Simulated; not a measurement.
# Simulated STM of V2NO2 MXene, 2 layers, AA, part 3 of 3

What would an STM show on V2NO2 MXene, 2 layers, AA at several biases?

Plane-wave DFT, r2SCAN-D4, built-in PAW (the session's first sound run).

So far. Step 2 (Relaxing the slab): The lattice constant a goes from 2.941 to 2.915 Å.

## 3. Band densities for the images (continued)

Level of this step: plane-wave DFT, r2SCAN-D4, built-in PAW; Tersoff-Hamann images.

Band density in the ca plane at fractional y = 0.333, with atoms of V and O within 0.2 Å of it.

Ten steps, logarithmic in the rise over the least value, from '0' (0.00 × 1e-1 Å⁻³) to '9' (8.86 × 1e-1 Å⁻³), each cell a mean:
```
00000000000000000000124664322222232100013566
00000000000000000000236996321112454200024798
00000000000000000000247997421003565200024799
00000000000000000000136886311112454200023688
00000000000000000000124554222222222100012455
00000000000000000000111222222244310000011222
00000000000000000000100111222245410000010011
00000000000000000000112332222234310000011233
```
Columns run along c (16.0 Å, from fractional 0.03 to 0.60 of the cell), rows up along a (2.9 Å). Atoms in or near the plane, at fractional coordinates: V at (0.33, 0.67), O at (0.45, 0.67), V at (0.58, 0.67).

Band density in the ca plane at fractional y = 0.333, with atoms of V and O within 0.2 Å of it.

Ten steps, logarithmic in the rise over the least value, from '0' (0.0 Å⁻³) to '9' (1.2 Å⁻³), each cell a mean:
```
00000000000000000000124664322222232100013566
00000000000000000000136996321112454200024798
00000000000000000000237997421003565310024799
00000000000000000000136886321112454200024688
00000000000000000000124554222222222100012455
00000000000000000000111222222234310000011222
00000000000000000000100111222145420000010011
00000000000000000000112232222234311000011223
```
Columns run along c (16.0 Å, from fractional 0.03 to 0.60 of the cell), rows up along a (2.9 Å). Atoms in or near the plane, at fractional coordinates: V at (0.33, 0.67), O at (0.45, 0.67), V at (0.58, 0.67).

By hand: a state at energy E under a flat barrier decays with κ = 0.512 √(barrier in eV) Å⁻¹. For the window at +0.8 V the mean barrier is 6.18 − (+0.40) = 5.78 eV, so κ = 1.23 Å⁻¹ for states at the zone centre; the fit gives 1.30 Å⁻¹. It is larger, as for states with momentum along the surface, which decay faster.

Over the biases and setpoints the corrugation runs from 0.021 to 0.23 Å.

## 4. Varying the input

A run with a changed input: it repeats the earlier run that gave the images with kpoints.mp_grid.grid from [24, 24, 1] to [6, 6, 1]; its output block differs too.

File input.yaml:

```yaml
crystal:
  lattice:
    - [2.9152914676, 0.0, 0.0]
    - [-1.4576457338, 2.5247164704, 0.0]
    - [0.0, 0.0, 28.1678312742]
  atoms:
    - { symbol: O, position: [0.3333333333, 0.6666666667, 0.3017626709] }
    - { symbol: V, position: [0.6666666667, 0.3333333333, 0.3342934231], spin: -1.03 }
    - { symbol: "N", position: [0.0, 0.0, 0.3783381112] }
    - { symbol: V, position: [0.3333333333, 0.6666666667, 0.4223818685], spin: 1.03 }
    - { symbol: O, position: [0.6666666667, 0.3333333333, 0.4547605076] }
    - { symbol: O, position: [0.3333333333, 0.6666666667, 0.5452394924] }
    - { symbol: V, position: [0.6666666667, 0.3333333333, 0.5776181315], spin: 1.03 }
    - { symbol: "N", position: [0.0, 0.0, 0.6216618888] }
    - { symbol: V, position: [0.3333333333, 0.6666666667, 0.6657065769], spin: -1.03 }
    - { symbol: O, position: [0.6666666667, 0.3333333333, 0.6982373291] }
magnetization:
  spin_polarized: true
kpoints:
  mp_grid: { grid: [6, 6, 1] }
hamiltonian:
  xc: r2scan
  dispersion: d4
scf:
  occupations: { method: fermi_dirac, width: 0.05 }
  convergence: { dr2_threshold: 1.0e-09 }
  n_extra_bands: 18
efield:
  axis: 3
  dipole_correction: true
  ramp_position: 0.97
  ramp_width: 0.06
output:
  band_densities: [{ e_range: [-2.0, 0] }, { e_range: [0, 2.0] }]
  write_potential: true
  write_density: true
  volumetric_format: npy
```

On the command line:

```bash
$ dft run input.yaml --threads 4 --pin off --max-ram 12288MiB --backend cpu --events-out ev --progress --plain --runs-dir out
```

Numbers of over 12 decimals in the logs are rounded to 6 here.

The log of the run:

```text
[...]
Crystal: 10 atoms, lattice volume = 207.323 Å³
Basis set: ecut = 500 eV, 5287 PW (Γ), exchange–correlation on 96×96×864 points (64 copies of the dense FFT grid, shifted against one another)
Bands: 61, of which v1, the nominal top of the filled ones, is band 43 counted from 1 (42 counted from 0)
Symmetry: 6 space group operations
k-points: 7 of 36 (time reversal used)
[...]
Starting moments: Σ|m| = 4.12 μB on 4 of 10 sites
[...]
SCF iter   1: F=—  HF=-14736.202206 eV  |F-HF|=—  |Δ(HF+E_count)|=         —  Δρ=7.57e-2 (↑7.57e-2 ↓7.57e-2)  dr2=5.05e1  dr2_τ=9.55e-1  dr2_m=1.33e-1  M=0.007 μB ∫|m|=3.646 μB  β_m=0.30  ethr=3.10e-3  p=0.000 e·Å  D=1.50e-13 V/Å  ΔV_dip=-0.00 eV  dr2_dipole=1.56e-7  V_vac-E_F(+/−)=7.29/7.29 eV  ⟨swp⟩=7.7  Hψ=3833  notcnv=0  defer=24
[...]
SCF iter   2: F=—  HF=-14726.670171 eV  |F-HF|=—  |Δ(HF+E_count)|=    9.53e0  Δρ=4.38e-2 (↑4.37e-2 ↓4.38e-2)  dr2=1.80e1  dr2_τ=8.39e-2  dr2_m=7.06e-2  M=0.009 μB ∫|m|=4.044 μB  β_m=0.30  ethr=3.10e-3  p=0.000 e·Å  D=5.68e-5 V/Å  ΔV_dip=-0.00 eV  dr2_dipole=1.16e-6  V_vac-E_F(+/−)=6.73/6.73 eV  ⟨swp⟩=3.9  Hψ=2298  notcnv=0  defer=66  κ⁻¹=1.0e0(r=1)
[...]
spin=Collinear: Resta preconditioning applied to the charge; magnetization (m = ρ↑ − ρ↓) channel mixes plain (no charge-response kernel on spin).
SCF iter   3: F=—  HF=-14721.654379 eV  |F-HF|=—  |Δ(HF+E_count)|=    5.02e0  Δρ=1.66e-2 (↑1.65e-2 ↓1.66e-2)  dr2=5.67e-1  dr2_τ=4.75e-2  dr2_m=1.89e-1  M=-0.002 μB ∫|m|=4.670 μB  β_m=0.30  ethr=3.10e-3  p=-0.000 e·Å  D=-1.88e-4 V/Å  ΔV_dip=0.01 eV  dr2_dipole=1.79e-4  V_vac-E_F(+/−)=6.14/6.13 eV  ⟨swp⟩=3.6  Hψ=2246  notcnv=0  defer=66  κ⁻¹=4.7e-2(r=2)
[...]
SCF iter  41: F=-14722.348357 eV  HF=-14722.348357 eV  |F-HF|=3.77e-10  |Δ(HF+E_count)|=  2.00e-11  Δρ=1.78e-7 (↑1.78e-7 ↓1.16e-7)  dr2=3.24e-10  dr2_τ=1.63e-12  dr2_m=1.78e-11  M=0.001 μB ∫|m|=5.625 μB  ethr=1.00e-12  p=0.000 e·Å  D=1.60e-7 V/Å  ΔV_dip=-0.00 eV  dr2_dipole=2.52e-11  V_vac-E_F(+/−)=6.21/6.21 eV  ⟨swp⟩=3.5  Hψ=2021  notcnv=0
SCF 1 converged in 41 iterations: F = -14722.348357 eV  dr2 = 3.24e-10
[...]
SCF converged after 41 iterations
[...]
Magnetization: 0.0006 μB (43.0003 up, 42.9997 down)
Absolute magnetization: 5.6240 μB (∫|ρ↑−ρ↓|, with the PAW one-centre terms)
[...]
Per-site moments (μB) at R_I (Å): [(0.00309363, 0.790518), (-1.031476, 0.790518), (-0.000294657, 0.862520), (1.032532, 0.789675), (-0.00543878, 0.789675), (-0.005439, 0.789675), (1.032528, 0.789675), (-0.000295269, 0.862520), (-1.031479, 0.790518), (0.00309299, 0.790518)]
Free energy (F): -14722.348357 eV
[...]
Internal energy: -14722.292713 eV  (E = F + TS)
E sigma→0 (E₀):  -14722.320535 eV
Entropy (-TS):   -0.055644 eV (-5.564 meV/atom)
Fermi energy:    2.790212 eV
Dipole field:    D = -0.000006 V/Å  (p = -0.000007 e·Å, saw-weighted, corrected)
Work function:   Φ+ = 6.2151 eV   Φ− = 6.2149 eV
[...]
--- Band table (eV; the first three rows and the last of 14) ---
  k-point 0 ↑: bands = [... 39 lower, 0.6445, 1.6327, 1.6327, 1.6472, 1.6472, 3.2344, 3.3580, 4.1628, ... 14 higher]
  k-point 1 ↑: bands = [... 39 lower, 0.3769, 1.8965, 1.9755, 2.3053, 2.3230, 3.5023, 3.5627, 4.2217, ... 14 higher]
  k-point 2 ↑: bands = [... 39 lower, -0.5908, 1.9097, 2.1361, 2.7243, 2.7336, 3.5423, 3.5985, 4.0683, ... 14 higher]
  k-point 6 ↓: bands = [... 39 lower, -1.0530, 2.5542, 2.5547, 2.7425, 2.7425, 3.3935, 3.3936, 4.1642, ... 14 higher]
--- Band densities, each state counted as filled ---
  window                                       electrons  max residual (eV)  cut levels
  e_range: [-2, 0]                   3.166667 + 3.166667             3.4e-6           0
  e_range: [0, 2]                    5.666667 + 5.666667             4.4e-4           0
```

Wall time 53 s (4 threads of Arm Neoverse V2, shared host); peak memory 1.2 GiB.

| quantity | this run | earlier run | difference |
| --- | --- | --- | --- |
| work function, upper face (eV) | 6.215 | 6.183 | 0.032 |
| total moment (μB) | 5.73e-4 | 0.003115 | -0.0025 |
| decay constant at -2 V (Å⁻¹) | 1.532 | 1.535 | -0.0035 |
| corrugation at -2 V, setpoint from 3 Å (Å) | 0.2033 | 0.2140 | -0.011 |
| corrugation at -2 V, setpoint from 3 Å, polarised tip (Å) | 0.2015 | 0.2102 | -0.0086 |
| decay constant at +2 V (Å⁻¹) | 1.296 | 1.290 | 0.0057 |
| corrugation at +2 V, setpoint from 3 Å (Å) | 0.1565 | 0.1580 | -0.0015 |

What moves beyond 0.01 in its unit (for the dipole 0.5 % and 5e-5 e·Å, for corrugations under 0.1 Å a tenth of their size): work function, upper face (+0.0317 eV) and corrugation at -2 V, setpoint from 3 Å (-0.0107 Å).

The change shows in the results, which are not taken further.

## 5. The same run with other settings

Another changed input: it repeats the earlier run that gave the images with scf.convergence.dr2_threshold from 1e-09 to 1e-05 and scf.n_extra_bands from 18 to 2; its output block differs too.

input.yaml, as its differences from that of step 4:

```diff
@@ -19,3 +19,3 @@
 kpoints:
-  mp_grid: { grid: [6, 6, 1] }
+  mp_grid: { grid: [24, 24, 1] }
 hamiltonian:
@@ -25,4 +25,4 @@
   occupations: { method: fermi_dirac, width: 0.05 }
-  convergence: { dr2_threshold: 1.0e-09 }
-  n_extra_bands: 18
+  convergence: { dr2_threshold: 1.0e-05 }
+  n_extra_bands: 2
 efield:
```

The log of the run:

```text
[...]
Crystal: 10 atoms, lattice volume = 207.323 Å³
Basis set: ecut = 500 eV, 5287 PW (Γ), exchange–correlation on 96×96×864 points (64 copies of the dense FFT grid, shifted against one another)
Bands: 45, of which v1, the nominal top of the filled ones, is band 43 counted from 1 (42 counted from 0)
Symmetry: 6 space group operations
k-points: 61 of 576 (time reversal used)
[...]
Starting moments: Σ|m| = 4.12 μB on 4 of 10 sites
[...]
SCF iter   1: F=—  HF=-14736.050051 eV  |F-HF|=—  |Δ(HF+E_count)|=         —  Δρ=7.78e-2 (↑7.78e-2 ↓7.78e-2)  dr2=5.32e1  dr2_τ=9.98e-1  dr2_m=1.62e-1  M=-0.000 μB ∫|m|=3.462 μB  β_m=0.30  ethr=3.10e-3  p=0.000 e·Å  D=1.50e-13 V/Å  ΔV_dip=-0.00 eV  dr2_dipole=2.74e-8  V_vac-E_F(+/−)=7.37/7.37 eV  ⟨swp⟩=6.5  Hψ=26516  notcnv=0
[...]
SCF iter  14: F=-14722.352395 eV  HF=-14722.352389 eV  |F-HF|=5.65e-6  |Δ(HF+E_count)|=   1.94e-5  Δρ=2.55e-5 (↑2.00e-5 ↓2.55e-5)  dr2=6.93e-7  dr2_τ=4.12e-8  dr2_m=2.91e-7  M=0.003 μB ∫|m|=5.621 μB  ethr=4.04e-9  p=-0.000 e·Å  D=-4.26e-7 V/Å  ΔV_dip=0.00 eV  dr2_dipole=3.82e-9  V_vac-E_F(+/−)=6.18/6.18 eV  ⟨swp⟩=7.0  Hψ=23981  notcnv=0
SCF 1 converged in 14 iterations: F = -14722.352395 eV  dr2 = 6.93e-7
[...]
SCF converged after 14 iterations
Magnetization: 0.0032 μB (43.0016 up, 42.9984 down)
Absolute magnetization: 5.6192 μB (∫|ρ↑−ρ↓|, with the PAW one-centre terms)
[...]
Per-site moments (μB) at R_I (Å): [(0.00111991, 0.790518), (-1.030722, 0.790518), (-0.000194454, 0.862520), (1.032479, 0.789675), (-0.00321266, 0.789675), (-0.00321082, 0.789675), (1.032469, 0.789675), (-0.000195096, 0.862520), (-1.030740, 0.790518), (0.0011133, 0.790518)]
Free energy (F): -14722.352395 eV
[...]
Internal energy: -14722.298429 eV  (E = F + TS)
E sigma→0 (E₀):  -14722.325412 eV
Entropy (-TS):   -0.053965 eV (-5.397 meV/atom)
Fermi energy:    2.821269 eV
Dipole field:    D = -0.000082 V/Å  (p = -0.000094 e·Å, saw-weighted, corrected)
Work function:   Φ+ = 6.1853 eV   Φ− = 6.1830 eV
[...]
--- Band table (eV; the first three rows and the last of 122) ---
  k-point 0 ↑: bands = [... 39 lower, 0.6460, 1.6151, 1.6151, 1.6295, 1.6295, 3.2552]
  k-point 1 ↑: bands = [... 39 lower, 0.5302, 1.6864, 1.7027, 1.7137, 1.7304, 3.2733]
  k-point 2 ↑: bands = [... 39 lower, 0.4207, 1.7895, 1.8149, 1.9168, 1.9351, 3.3294]
  k-point 60 ↓: bands = [... 39 lower, -1.0473, 2.5524, 2.5528, 2.7776, 2.7777, 3.3812]
--- Band densities, each state counted as filled ---
  window                                       electrons  max residual (eV)  cut levels
  e_range: [-2, 0]                   2.906250 + 2.906250             2.7e-6           0
  e_range: [0, 2]                    5.979167 + 5.979167             3.2e-6           0
```

Wall time 3 min (4 threads); peak memory 2.1 GiB; 12 min of CPU time.

| quantity | this run | earlier run | difference |
| --- | --- | --- | --- |
| work function, upper face (eV) | 6.185 | 6.183 | 0.0019 |
| total moment (μB) | 0.003157 | 0.003115 | 4.2e-5 |
| decay constant at -2 V (Å⁻¹) | 1.536 | 1.535 | 8.2e-4 |
| corrugation at -2 V, setpoint from 3 Å (Å) | 0.2140 | 0.2140 | 7.4e-5 |
| corrugation at -2 V, setpoint from 3 Å, polarised tip (Å) | 0.2102 | 0.2102 | 2.1e-5 |
| decay constant at +2 V (Å⁻¹) | 1.291 | 1.290 | 0.0012 |
| corrugation at +2 V, setpoint from 3 Å (Å) | 0.1579 | 0.1580 | -1.1e-4 |

Nothing in the table moves by 0.01 in its unit. The run took 14 SCF cycles against 26.

The change did no harm here.

## 6. Summary of results

```json
{
  "work function": "6.18 eV",
  "filled states, sample bias -0.8 V, setpoint the mean density at 3 Å": "corrugation 0.20 Å, highest over O",
  "filled states, sample bias -0.8 V, setpoint the mean density at 4.5 Å": "corrugation 0.076 Å, highest over O",
  "filled states, sample bias -2 V, setpoint the mean density at 3 Å": "corrugation 0.21 Å, highest over O",
  "filled states, sample bias -2 V, setpoint the mean density at 4.5 Å": "corrugation 0.075 Å, highest over O",
  "filled states, sample bias -3 V, setpoint the mean density at 3 Å": "corrugation 0.17 Å, highest over O",
  "filled states, sample bias -3 V, setpoint the mean density at 4.5 Å": "corrugation 0.048 Å, highest over O",
  "empty states, sample bias +0.8 V, setpoint the mean density at 3 Å": "corrugation 0.23 Å, highest over O",
  "empty states, sample bias +0.8 V, setpoint the mean density at 4.5 Å": "corrugation 0.044 Å, highest over O",
  "empty states, sample bias +2 V, setpoint the mean density at 3 Å": "corrugation 0.16 Å, highest over O",
  "empty states, sample bias +2 V, setpoint the mean density at 4.5 Å": "corrugation 0.033 Å, highest over O",
  "empty states, sample bias +3 V, setpoint the mean density at 3 Å": "corrugation 0.13 Å, highest over O",
  "empty states, sample bias +3 V, setpoint the mean density at 4.5 Å": "corrugation 0.021 Å, highest over O"
}
```

What this shows: The bright spots lie over O in the filled states and over O in the empty states, with corrugations from 0.021 to 0.23 Å. Between 3 and 5 Å the density falls as exp(−2κz) with κ from 1.12 to 1.55 Å⁻¹, so the current drops by a factor of 9.4 to 22 per ångström. A spin-polarised tip changes the corrugation; over all biases run the largest change is from 0.16 to 0.14 Å. The Tersoff-Hamann model takes an s-wave tip and leaves out forces between tip and sample. The magnetic order is the one reached from the typed start; other orders were not compared. The MXene's terminations sit over the metal atoms of its far layer; the site over carbon or nitrogen, which some compounds prefer, was not run.

[Logs are printed without paths, hosts, clocks, repeated set-up lines and the standing remarks that a program may print on its own settings, such as how far it seeks lower states.]

[Hosts, paths, dates, database ids (printed as entryN), source tags and the programs' standing remarks are cut or masked in the printed files.]
